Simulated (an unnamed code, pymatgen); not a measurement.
# What does Sr₃Al look like in a diffractometer?

Space group Fm-3m (no. 225), a = 8.5210 Å.

| site | atom | x | y | z |
| --- | --- | --- | --- | --- |
| 8c | Sr | 1/4 | 1/4 | 3/4 |
| 4b | Sr | 1/2 | 0 | 0 |
| 4a | Al | 0 | 0 | 0 |

A made-up structure: cell and coordinates come from a PBE relaxation of a made-up starting structure.

Predict the lines for Cu Kα (mean) X-rays, λ = 1.54184 Å, 0° to 90° (all lines), with isotropic B of 0.37 Å² (Sr) and 0.47 Å² (Al).

| 2θ (°) | d (Å) | I | hkl |
| --- | --- | --- | --- |
| 18.031 | 4.9196 | 9.5 | 111 |
| 20.850 | 4.2605 | 5.1 | 200 |
| 29.653 | 3.0126 | 100.0 | 220 |
| 34.923 | 2.5692 | 5.7 | 311 |
| 36.529 | 2.4598 | 1.7 | 222 |
| 42.433 | 2.1303 | 18.1 | 400 |
| 46.452 | 1.9549 | 2.5 | 331 |
| 47.733 | 1.9054 | 2.3 | 420 |
| 52.620 | 1.7393 | 37.5 | 422 |
| 56.083 | 1.6399 | 1.8 | 511, 333 |
| 61.567 | 1.5063 | 11.4 | 440 |
| 64.721 | 1.4403 | 1.8 | 531 |
| 65.754 | 1.4202 | 1.0 | 442, 600 |
| 69.808 | 1.3473 | 15.4 | 620 |
| 72.779 | 1.2994 | 0.6 | 533 |
| 73.758 | 1.2846 | 0.6 | 622 |
| 77.631 | 1.2299 | 3.7 | 444 |
| 80.497 | 1.1932 | 0.9 | 551, 711 |
| 81.447 | 1.1817 | 0.5 | 640 |
| 85.225 | 1.1387 | 17.6 | 642 |
| 88.044 | 1.1093 | 1.1 | 731, 553 |

The strongest lines are 220 at 29.65°, 422 at 52.62° and 400 at 42.43°. Calculated with pymatgen: kinematic powder X-ray diffraction, neutral independent atoms without anomalous dispersion, Lorentz-polarisation factor of an unpolarised beam without monochromator.

Intensity goes as |F|² × multiplicity × Lorentz-polarisation factor, with F = Σ f exp(−B s²) × Σ exp 2πi(hx + ky + lz) over the elements, s = sin θ/λ (f in electrons):

| hkl | s (Å⁻¹) | Sr: f·T × phase sum | Al: f·T × phase sum | abs F | m | LP | I |
| --- | --- | --- | --- | --- | --- | --- | --- |
| 220 | 0.166 | 31.17 × (12.00) | 9.63 × (4.00) | 412.6 | 12 | 27.7 | 100.0 |
| 420 | 0.262 | 26.60 × (-4.00) | 8.02 × (4.00) | 74.3 | 24 | 9.7 | 2.3 |
| 200 | 0.117 | 33.49 × (-4.00) | 10.73 × (4.00) | 91.0 | 6 | 58.2 | 5.1 |

For 220, |F| is 100 % of what all atoms in phase would give; for 420 it is 21 %.

Wall times of the underlying runs (Sr3Al), all on 4 threads of Intel Xeon 6975P-C (Granite Rapids), shared host:

| program | run | level | atoms | k-mesh | cutoff | wall time |
| --- | --- | --- | --- | --- | --- | --- |
| pymatgen | X-ray powder pattern | – | – | – | – | 1.6 s |
| unnamed code | cell relaxation | PBE | 4 | 6×6×6 | 420 eV | 1.4 s |

[A formula made up here can match a known compound.]
